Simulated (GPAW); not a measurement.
# Screening of a field by 2H-TiBr2 monolayer, part 2 of 2

Wanted: the out-of-plane polarisability of 2H-TiBr2 monolayer.

GPAW 26.7.0; GPAW, PAW setups; layer in a repeated cell with vacuum, relaxation of atoms and in-plane cell (the session's first sound run).

So far. Step 5 (In a field): The dipole is now -0.0298 e Å, against 2.7e-4 in the run without a field. Step 8 (Field on): The dipole is now 0.0298 e Å, against 2.7e-4 in the run without a field.

## 9. In a field

Level of this step: GPAW, PAW setups; slab in vacuum (GPAW).

File run.py:

```python
import json
import numpy as np
from ase import Atoms
from gpaw import GPAW, PW
from gpaw.external import ConstantElectricField

slab = Atoms(
    ['Br', 'Ti', 'Br'],
    positions=[
        [0.00000, 2.00138, 9.00000],
        [0.00000, 0.00000, 10.69541],
        [0.00000, 2.00138, 12.39083]],
    cell=[[3.46648, 0.0, 0.0], [-1.73324, 3.00206, 0.0], [0.0, 0.0, 21.3908]],
    pbc=[True, True, False])

slab.calc = GPAW(mode=PW(400), xc='PBE', kpts={'size': (9, 9, 1), 'gamma': True},
                 occupations={'name': 'fermi-dirac', 'width': 0.05}, nbands='160%',
                 convergence={'density': 1e-05}, maxiter=200,
                 poissonsolver={'dipolelayer': 'xy'},
                 external=ConstantElectricField(0.2, [0, 0, 1]),
                 symmetry={'tolerance': 1e-3}, txt='slab.txt')
result = {}
energy = slab.get_potential_energy()
fermi = slab.calc.get_fermi_level()
v = slab.calc.get_electrostatic_potential().mean((0, 1)) - fermi
n = slab.calc.get_pseudo_density().mean((0, 1))
L = slab.cell[2, 2]
z = np.arange(len(v)) * L / len(v)
low, high = slab.positions[:, 2].min(), slab.positions[:, 2].max()
below, above = np.interp([low - 6.8, high + 6.8], z, v)
slopes = [np.interp(x, z, np.gradient(v, z)) for x in (low - 6.8, high + 6.8)]
eps = np.array([[slab.calc.get_eigenvalues(k, s) for k in range(len(slab.calc.get_ibz_k_points()))]
                for s in range(slab.calc.get_number_of_spins())]) - fermi
top, bottom = eps[eps < 0].max(), eps[eps > 0].min()
dipole = slab.get_dipole_moment()[2]
print(f'energy {energy:.4f} eV, Fermi level {fermi:.4f} eV, dipole {dipole:.5f} e A')
print(f'potential 6.8 A off the faces, from the Fermi level: lower {below:.4f} eV, upper {above:.4f} eV')
print(f'slope of the potential there: lower {slopes[0]:.5f}, upper {slopes[1]:.5f} eV/A')
print(f'nearest levels on the mesh: {top:.4f} and {bottom:.4f} eV')
print('magnetic moment', round(slab.get_magnetic_moment(), 3))
result.update(energy=energy, fermi=fermi, dipole=dipole, below=below, above=above, slopes=slopes, edges=[top, bottom],
              z=z.tolist(), v=v.tolist(), n=n.tolist(), positions=slab.positions.tolist(),
              forces=slab.get_forces(apply_constraint=False).tolist(), moments=slab.get_magnetic_moments().tolist())
json.dump(result, open('result.json', 'w'))
```

The run is started by

```console
> OMP_NUM_THREADS=1 OPENBLAS_NUM_THREADS=1 python run.py
```

Log:

```text
energy -13.2220 eV, Fermi level -0.3858 eV, dipole 0.05960 e A
potential 6.8 A off the faces, from the Fermi level: lower 4.0640 eV, upper 3.0276 eV
slope of the potential there: lower 0.00001, upper -0.00001 eV/A
nearest levels on the mesh: -0.3542 and 0.4368 eV
magnetic moment 0.0
```

Wall time 28 s (1 thread of AMD EPYC 9R14 (Zen 4), shared host); peak memory 0.27 GiB.

The electrostatic potential energy of an electron (without an applied field's), less the Fermi level, planar mean by z:

z (Å), electrostatic potential energy of an electron (without an applied field's), less the Fermi level, planar mean (eV) and a bar from the least value:
```
        0        3.5 #############################
        1        4.1 ##############################
        2        4.1 ##############################
        3        4.1 ##############################
        4        4.1 ##############################
        5        4.1 ##############################
        6        4.1 ##############################
        7        4.0 ##############################
        8        1.8 ###########################
        9      -16.6 
       10       -5.0 #################
       11      -11.1 ########
       12      -10.7 #########
       13       -4.2 ##################
       14        2.7 ############################
       15        3.0 ############################
       16        3.0 ############################
       17        3.0 ############################
       18        3.0 ############################
       19        3.0 ############################
       20        3.0 ############################
       21        3.1 #############################
```

The dipole is now 0.0596 e Å, against 2.7e-4 in the run without a field.

## 10. In a field

Edit run.py of step 9 so:

```diff
@@ -19,3 +19,3 @@
                  poissonsolver={'dipolelayer': 'xy'},
-                 external=ConstantElectricField(0.2, [0, 0, 1]),
+                 external=ConstantElectricField(0.3, [0, 0, 1]),
                  symmetry={'tolerance': 1e-3}, txt='slab.txt')
```

Log:

```text
energy -13.2295 eV, Fermi level -0.3890 eV, dipole 0.08946 e A
potential 6.8 A off the faces, from the Fermi level: lower 4.3279 eV, upper 2.7724 eV
slope of the potential there: lower 0.00000, upper -0.00001 eV/A
nearest levels on the mesh: -0.3536 and 0.4359 eV
magnetic moment 0.0
```

The job ended after 28 s (1 thread; peak memory 0.26 GiB).

The dipole is now 0.0895 e Å, against 2.7e-4 in the run without a field.

## 11. The series

The members are put on one axis.

This step: induced dipole against applied field (GPAW 26.7.0).

Dipole along the normal against field:

| field (V/Å) | dipole along the normal (e·Å) |
| --- | --- |
| -0.200 | -0.0596 |
| -0.100 | -0.0298 |
| -0.050 | -0.0149 |
| 0.000 | 2.7e-4 |
| 0.050 | 0.0149 |
| 0.100 | 0.0298 |
| 0.200 | 0.0596 |
| 0.300 | 0.0895 |

## 12. What came out

| Item | Value |
| --- | --- |
| work function, upper and lower face (Fermi level placed in the gap by the smearing) | 3.540 and 3.545 eV |
| ionisation energy from the upper face (highest filled level on the mesh) | 3.89 eV |
| electron affinity from the upper face (lowest empty Kohn-Sham level on the mesh) | 3.10 eV |
| dipole along the normal | 2.7e-4 e Å |
| induced dipole per field | 0.298 e Å per V/Å |
| out-of-plane polarisability per area, α/(ε0 A) | 5.18 Å |

The field induces 0.298 e Å per V/Å, a polarisable thickness α/(ε0 A) of 5.18 Å beside 3.39 Å between the outermost nuclei. A perfect conductor would give the distance between its two image planes; a dielectric of thickness t gives t(1 - 1/ε). The levels nearest the Fermi level on the mesh lie 0.792 eV apart, so the slab is gapped there: the smearing puts the Fermi level inside the gap, and from either face the ionisation energy is the work function plus 0.35 eV. Both are Kohn-Sham levels on the mesh, and semilocal gaps are too small, so the affinity tends to come out too large and the ionisation energy too small. The induced dipole is linear in the field over this range. The starting lattice was a guess from atomic radii; the relaxation moved it by -4 %. The small printed dipole stands for a step of -4.7 meV from the lower to the upper face, and the probes find -5.3 meV; values this small are near the numerical noise of both. The layer's cell and atoms come from the relaxation; spin-orbit coupling and temperature are left out.

[Logs are printed without paths, hosts, clocks, repeated set-up lines and the standing remarks that a program may print on its own settings, such as how far it seeks lower states.]

[Hosts, paths, dates, database ids (printed as entryN), source tags and the programs' standing remarks are cut or masked in the printed files.]
